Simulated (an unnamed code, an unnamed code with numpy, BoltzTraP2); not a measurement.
# ScAgTe2 (invented, alpha-NaFeO2 type): band edges, effective masses and transport, part 2 of 2

How do electrons and holes move in ScAgTe2 (invented, alpha-NaFeO2 type)? Find the band edges, their curvature and the transport coefficients against doping.

unnamed code; DFT PBEsol, scalar-relativistic, plane waves, PAW.

So far, gap on the ground-state mesh (eV): step 2 (a first look on a coarse mesh) 0.474; step 3 (relaxing cell and atoms) 0.114; step 4 (relaxing cell and atoms, k-mesh 12×12×12, smearing width 0.01 eV) 0.108; step 9 (k-mesh 12×12×12, smearing width 0.01 eV, other band count) 0.108.

**10. Boltzmann transport at constant relaxation time**

Boltzmann transport with one relaxation time: doping only moves the chemical potential, and τ drops out of the Seebeck and Hall coefficients.

This step: DFT PBEsol, scalar-relativistic, plane waves, PAW (unnamed code with numpy post-processing).

This step gave:

```
hole density-of-states mass at 300 K     : 0.381 m_e, all valleys
electron density-of-states mass at 300 K : 1.78 m_e, all valleys; rough where light
gap used                                 : 0.1082 eV
```

Rigid bands, constant relaxation time; rows that the mesh does not resolve are left out; y agrees with x. Transport, by row, the first 40 of 48 rows:

```csv
T (K),"doping (cm^-3, + holes)",mu - E_VBM (eV),S x (uV/K),S z (uV/K),sigma/tau x (1/(Ω m s)),sigma/tau z (1/(Ω m s)),kappa_e/tau x (W/(m K s)),kappa_e/tau z (W/(m K s)),S² sigma/tau x (W/(m K² s)),S² sigma/tau z (W/(m K² s)),"R_H, B along z (cm³/C)",Lorenz number (1e-8 V²/K²),conductivity mass (m_e),minority/majority carriers,mean S with tau ~ 1/DOS (uV/K)
300,-1.00e21,0.2659,-84.5,-52.1,2.72e19,2.93e19,1.99e14,1.87e14,1.95e11,7.97e10,-0.00517,2.33,1.01,2.00e-7,-22.6
300,-3.00e20,0.1843,-130.2,-106.8,8.76e18,1.23e19,6.20e13,7.23e13,1.48e11,1.40e11,-0.0189,2.2,0.851,1.60e-5,-59.2
300,-1.00e20,0.1347,-194.1,-176.9,3.08e18,4.70e18,2.18e13,2.61e13,1.16e11,1.47e11,-0.0567,2.14,0.779,3.20e-4,-113.3
300,-3.00e19,0.0948,-263.4,-266.3,9.76e17,1.50e18,1.16e13,9.23e12,6.77e10,1.07e11,-0.145,3.14,0.738,0.0049,-103.8
300,-1.00e19,0.0648,-206.9,-326.9,4.17e17,5.50e17,1.62e13,6.78e12,1.79e10,5.88e10,0.272,9.42,-,0.045,115.4
300,-3.00e18,0.0401,51.3,-275.8,3.45e17,2.65e17,1.85e13,9.53e12,9.07e8,2.02e10,2.05,16.2,-,0.28,235.1
300,-1.00e18,0.0291,154.4,-182.4,4.03e17,2.18e17,1.63e13,1.09e13,9.61e9,7.26e9,2.35,14.1,-,0.64,235.7
300,-1.00e17,0.0235,188,-121.3,4.54e17,2.09e17,1.49e13,1.12e13,1.60e10,3.07e9,2.27,12.2,-,0.95,229.4
300,1.00e17,0.0223,193.9,-106.8,4.68e17,2.08e17,1.46e13,1.12e13,1.76e10,2.37e9,2.24,11.8,-,0.95,227.5
300,1.00e18,0.0165,213.8,-41.4,5.41e17,2.08e17,1.33e13,1.10e13,2.47e10,3.57e8,2.05,9.71,-,0.63,217.8
300,3.00e18,0.0041,226.7,74.7,7.63e17,2.36e17,1.15e13,9.62e12,3.92e10,1.32e9,1.54,6.16,-,0.26,192.8
300,1.00e19,-0.028,189,161.3,1.84e18,4.69e17,1.40e13,6.21e12,6.56e10,1.22e10,0.642,2.76,0.21,0.03,129.6
300,3.00e19,-0.0771,127.6,122.4,5.14e18,1.25e18,3.46e13,9.01e12,8.38e10,1.88e10,0.206,2.26,0.22,0.0015,71.5
300,1.00e20,-0.1629,71.3,72.5,1.60e19,3.79e18,1.08e14,2.68e13,8.14e10,1.99e10,0.056,2.25,0.236,1.70e-5,38.1
300,3.00e20,-0.2969,39,67.5,4.08e19,1.08e19,2.99e14,1.02e14,6.20e10,4.93e10,0.0186,2.53,0.275,3.10e-8,-1.9
300,1.00e21,-0.4605,29.3,46.5,9.00e19,5.75e19,6.44e14,3.58e14,7.73e10,1.24e11,0.00602,2.31,0.356,1.70e-11,8.1
600,-1.00e21,0.2418,-148.3,-100.9,2.67e19,2.48e19,3.43e14,2.60e14,5.86e11,2.52e11,-0.00467,2.02,1.08,1.90e-4,-52
600,-3.00e20,0.1459,-209.7,-176.6,8.56e18,9.64e18,1.67e14,1.05e14,3.77e11,3.01e11,-0.0137,2.74,0.951,0.0039,-33.5
600,-1.00e20,0.079,-179.5,-233.5,3.63e18,3.79e18,1.98e14,7.56e13,1.17e11,2.07e11,0.0194,7.1,-,0.039,107.8
600,-3.00e19,0.026,20.5,-194.2,2.88e18,1.88e18,2.25e14,1.02e14,1.21e9,7.10e10,0.189,12,-,0.26,169.4
600,-1.00e19,0.0015,107.9,-114.6,3.30e18,1.57e18,2.00e14,1.14e14,3.83e10,2.06e10,0.225,10.5,-,0.61,163.1
600,-3.00e18,-0.0084,131.4,-74.4,3.59e18,1.52e18,1.87e14,1.16e14,6.20e10,8.39e9,0.222,9.4,-,0.86,157.5
600,-1.00e18,-0.0113,137,-62.2,3.70e18,1.51e18,1.84e14,1.16e14,6.94e10,5.84e9,0.219,9.05,-,0.95,155.6
600,-1.00e17,-0.0126,139.4,-56.6,3.75e18,1.51e18,1.82e14,1.16e14,7.28e10,4.83e9,0.218,8.89,-,0.99,154.8
600,1.00e17,-0.0129,139.9,-55.4,3.76e18,1.51e18,1.82e14,1.16e14,7.35e10,4.62e9,0.218,8.86,-,0.99,154.6
600,1.00e18,-0.0143,142.1,-49.8,3.81e18,1.50e18,1.80e14,1.16e14,7.69e10,3.73e9,0.216,8.7,-,0.95,153.7
600,3.00e18,-0.0173,146.7,-37.4,3.93e18,1.50e18,1.76e14,1.16e14,8.46e10,2.10e9,0.213,8.34,-,0.86,151.6
600,1.00e19,-0.028,158.9,5.4,4.41e18,1.53e18,1.65e14,1.13e14,1.11e11,44100000,0.197,7.13,-,0.6,143.9
600,3.00e19,-0.0589,167.4,96.6,6.31e18,1.81e18,1.47e14,9.88e13,1.77e11,1.69e10,0.144,4.54,-,0.21,121.1
600,1.00e20,-0.1436,128.6,148.1,1.53e19,3.98e18,2.13e14,9.43e13,2.53e11,8.73e10,0.0562,2.52,0.249,0.016,69.9
600,3.00e20,-0.2736,83,141,3.80e19,1.24e19,5.36e14,2.26e14,2.62e11,2.47e11,0.0193,2.45,0.287,4.30e-4,13.9
600,1.00e21,-0.4488,55.6,82.6,8.70e19,5.23e19,1.19e15,6.11e14,2.69e11,3.57e11,0.00618,2.2,0.374,4.40e-6,1.4
900,-1.00e21,0.205,-176.4,-135.5,2.55e19,2.06e19,5.44e14,3.13e14,7.92e11,3.78e11,-0.00361,2.18,1.19,0.0031,-13.4
900,-3.00e20,0.0901,-160.4,-186.7,9.98e18,8.18e18,6.84e14,2.75e14,2.57e11,2.85e11,0.00696,6.49,-,0.041,110.4
900,-1.00e20,0.0152,0.4,-129.6,7.83e18,4.64e18,8.00e14,3.90e14,1010000,7.80e10,0.0557,10.9,-,0.24,144.9
900,-3.00e19,-0.0267,90.9,-32.5,8.86e18,4.04e18,7.18e14,4.37e14,7.31e10,4.28e9,0.0707,9.57,-,0.62,134.8
900,-1.00e19,-0.0407,111.3,4.6,9.53e18,4.03e18,6.81e14,4.40e14,1.18e11,86100000,0.0703,8.67,-,0.85,129.1
900,-3.00e18,-0.0458,117.5,17.9,9.81e18,4.04e18,6.67e14,4.39e14,1.35e11,1.30e9,0.0696,8.33,-,0.95,126.9
900,-1.00e18,-0.0473,119.1,21.7,9.90e18,4.05e18,6.63e14,4.38e14,1.40e11,1.92e9,0.0694,8.23,-,0.98,126.2
900,-1.00e17,-0.048,119.9,23.5,9.94e18,4.05e18,6.62e14,4.38e14,1.43e11,2.23e9,0.0693,8.18,-,1,125.9
```

Mean of the diagonal. Seebeck coefficient against p-type doping:

```csv
p-type doping (cm^-3),300 K (μV/K),600 K (μV/K),900 K (μV/K)
1.0e17,93.7,74.8,88
1.0e18,129,78.1,89
3.0e18,176,85.4,91.3
1.0e19,180,108,99
3.0e19,126,144,118
1.0e20,71.7,135,152
3.0e20,48.5,102,140
1.0e21,35,64.6,90.7
```

The density of states has structure finer than the step of the table below, so its rows give means over 0.1 eV, whole bins alone (the curve runs from -1.5 to 1.6 eV). Peaks (eV: height): -1.28: 4.46, 0.76: 5.29, 1.04: 6.07, 1.48: 12.8, 1.52: 11.9.

The density of states by energy, zero at the valence-band maximum; means over each step:

```csv
energy (eV),density of states (states/eV/cell)
-1.4,3.67
-1.3,4.32
-1.2,4.02
-1.1,3.51
-1.0,2.94
-0.9,1.93
-0.8,1.47
-0.7,1.15
-0.6,0.905
-0.5,0.752
-0.4,0.521
-0.3,0.198
-0.2,0.131
-0.1,0.0707
0.0,0.0118
0.1,0.0921
0.2,0.660
0.3,1.56
0.4,2.52
0.5,3.11
0.6,3.86
0.7,4.62
0.8,3.87
0.9,2.51
1.0,4.98
1.1,5.78
1.2,4.28
1.3,3.26
1.4,5.04
1.5,10.9
```

The hot, lightly doped rows show conduction by both carriers. Its onset is set by the gap, which a semilocal level does not get right.

Settings: bands on 18×18×18 points, 3243 star functions (5 a point), sums on 120×120×120; no shift of the gap.

The thermal density-of-states mass of electrons, 1.8 mₑ, agrees with 1.6 mₑ from the curvature and the valley count.

**11. The same bands in BoltzTraP2**

BoltzTraP2 reads the same dense bands, as an independent check.

This step: DFT PBEsol, scalar-relativistic, plane waves, PAW; rigid bands, constant relaxation time (BoltzTraP2 26.3.1).

Run with:

```bash
$ btp2 -vv -n 2 interpolate -m 3 -e -0.1 -E 0.1 boltztrap.boltztrap
$ btp2 -vv -n 2 integrate interpolation.bt2 300:801:250
```

It took 4.8 s on 2 threads of Arm Neoverse V2, shared host; peak memory 1.2 GiB; 5.5 s of CPU time.

Resolved: 1.6 or more steps of the interpolation mesh to the thermal or Fermi wavevector, and some 400 points in the thermal shell; interpolated between the rows of .condtens and .halltens to the stated doping; y agrees with x. Transport, by row:

```csv
T (K),"doping (cm^-3, + holes)",mu - E_VBM (eV),S x (uV/K),S z (uV/K),sigma/tau x (1/(Ω m s)),sigma/tau z (1/(Ω m s)),kappa_e/tau x (W/(m K s)),kappa_e/tau z (W/(m K s)),"R_H xyz, B along z (cm³/C)",resolved by the mesh
300,-1.00e21,0.2661,-85,-52.2,2.71e19,2.91e19,2.00e14,1.88e14,-0.0052,yes
300,-3.00e20,0.1838,-128.7,-104.8,8.73e18,1.24e19,6.21e13,7.27e13,-0.0189,yes
300,-1.00e20,0.1345,-192.6,-175.6,3.11e18,4.78e18,2.17e13,2.59e13,-0.0561,no
300,-3.00e19,0.0948,-262.7,-266.4,9.91e17,1.54e18,1.17e13,9.17e12,-0.145,yes
300,-1.00e19,0.0649,-210.5,-326.3,4.21e17,5.64e17,1.61e13,6.84e12,0.174,yes
300,-1.00e18,0.0311,139.8,-197,3.84e17,2.33e17,1.69e13,1.07e13,2.18,no
300,1.00e18,0.0169,221.8,-49.5,5.26e17,2.15e17,1.33e13,1.10e13,2.01,no
300,1.00e19,-0.0281,193.2,159.3,1.94e18,4.70e17,1.24e13,6.42e12,0.626,no
300,3.00e19,-0.0767,112.1,123.8,5.36e18,1.25e18,3.63e13,8.89e12,0.202,no
300,1.00e20,-0.1633,80.5,72.4,1.62e19,3.78e18,1.02e14,2.73e13,0.0557,no
300,3.00e20,-0.2975,43.7,68.5,3.95e19,1.08e19,3.06e14,1.03e14,0.017,no
300,1.00e21,-0.4606,26.3,47.3,8.54e19,5.74e19,6.73e14,3.58e14,0.00573,yes
550,-1.00e21,0.2468,-140.1,-93.3,2.68e19,2.55e19,3.23e14,2.55e14,-0.00477,yes
550,-3.00e20,0.1536,-202.8,-166.7,8.54e18,1.01e19,1.38e14,9.83e13,-0.0154,yes
550,-1.00e20,0.0896,-204.2,-232.7,3.38e18,3.89e18,1.37e14,5.77e13,-1.22e-5,yes
550,-3.00e19,0.0369,-16.4,-222.6,2.28e18,1.72e18,1.71e14,7.18e13,0.206,yes
550,-1.00e19,0.011,95.9,-145.8,2.56e18,1.32e18,1.54e14,8.44e13,0.287,no
550,-1.00e18,-0.005,138.8,-75.9,2.98e18,1.24e18,1.37e14,8.73e13,0.281,no
550,1.00e18,-0.0085,145.6,-60.2,3.10e18,1.23e18,1.34e14,8.74e13,0.277,no
550,1.00e19,-0.0245,165.4,10.4,3.75e18,1.25e18,1.20e14,8.44e13,0.244,no
550,3.00e19,-0.0598,166.8,109.6,5.88e18,1.61e18,1.11e14,6.93e13,0.159,no
550,1.00e20,-0.1477,121.1,137.1,1.54e19,3.89e18,1.89e14,7.52e13,0.0567,no
550,3.00e20,-0.2784,77.1,131.5,3.82e19,1.22e19,5.07e14,2.08e14,0.0189,yes
550,1.00e21,-0.4515,51.2,77.6,8.67e19,5.31e19,1.13e15,5.72e14,0.00609,yes
800,-1.00e21,0.2185,-171.3,-125.9,2.58e19,2.18e19,4.49e14,2.89e14,-0.00411,yes
800,-3.00e20,0.1098,-190.9,-192.3,9.21e18,8.48e18,4.40e14,1.83e14,-6.87e-4,yes
800,-1.00e20,0.0356,-46.2,-177.4,5.99e18,4.14e18,5.66e14,2.41e14,0.0592,yes
800,-3.00e19,-0.0111,81.2,-79.4,6.56e18,3.14e18,5.17e14,2.94e14,0.0965,no
800,-1.00e19,-0.0279,111.5,-29.8,7.22e18,3.06e18,4.80e14,3.01e14,0.0968,no
800,-1.00e18,-0.0358,122.7,-6,7.60e18,3.05e18,4.63e14,3.01e14,0.0952,no
800,1.00e18,-0.0391,126.6,3.5,7.77e18,3.06e18,4.56e14,3.00e14,0.0943,no
800,1.00e19,-0.0486,136.2,30.8,8.33e18,3.11e18,4.37e14,2.97e14,0.0906,no
800,3.00e19,-0.0651,146.8,72.8,9.45e18,3.27e18,4.10e14,2.87e14,0.0827,no
800,1.00e20,-0.1291,147.3,162.5,1.58e19,4.87e18,3.90e14,2.44e14,0.0507,no
800,3.00e20,-0.2528,110,170.3,3.58e19,1.32e19,6.72e14,3.12e14,0.0198,yes
800,1.00e21,-0.4361,72,103.6,8.41e19,4.98e19,1.50e15,7.73e14,0.00634,yes
```

Where its mesh resolves the carriers it lies within 3 µV/K of the own sums, in the mean over directions.

**12. What came out**

- gap: 0.108 eV, indirect
- valence-band maximum: T
- conduction-band minimum: F
- electron masses (mₑ): 0.306, 1.12, 1.3
- electron valleys: 3
- hole masses along [100], from the top branch down (mₑ): 0.194, 0.0817
- hole masses along [001], from the top branch down (mₑ): 0.558, 0.558
- Seebeck coefficient at 300 K, n-type 1e19 cm⁻³ (x, y, z): -207, -207, -327 µV/K
- Seebeck coefficient at 300 K, p-type 1e19 cm⁻³ (x, y, z): 189, 189, 161 µV/K

In words: ScAgTe2 (invented, alpha-NaFeO2 type) has an indirect gap of 0.11 eV at this level, from T to F. The conduction valley is strongly anisotropic: its heaviest mass is 4.2 times its lightest. The valence top is 2-fold degenerate, so holes have several branches whose masses depend on direction. At 1e20 cm⁻³ and 300 K the power factor over τ is larger for electrons, by a factor of 2.1; equal relaxation times are assumed, which favours heavy bands. At low doping and high temperature, carriers excited across this gap cut the Seebeck coefficient and raise the Lorenz number. BoltzTraP2 and the finer own interpolation differ by 2 µV/K in the median over 5 shared points, 2 at most. Semilocal functionals usually give gaps that are too small, and light masses that are too light along with them. Spin–orbit coupling is left out, which can shift and split bands of the heavier elements. The structure was built on a prototype and is not known to exist; its stability against other structures was not tested.

[Launcher and loader lines and one remark on files are left out of these logs.]

[Logs are printed without paths, hosts, clocks, repeated set-up lines and the standing remarks that a program may print on its own settings, such as how far it seeks lower states.]

[Hosts, paths, dates, database ids (printed as entryN), source tags and the programs' standing remarks are cut or masked in the printed files.]
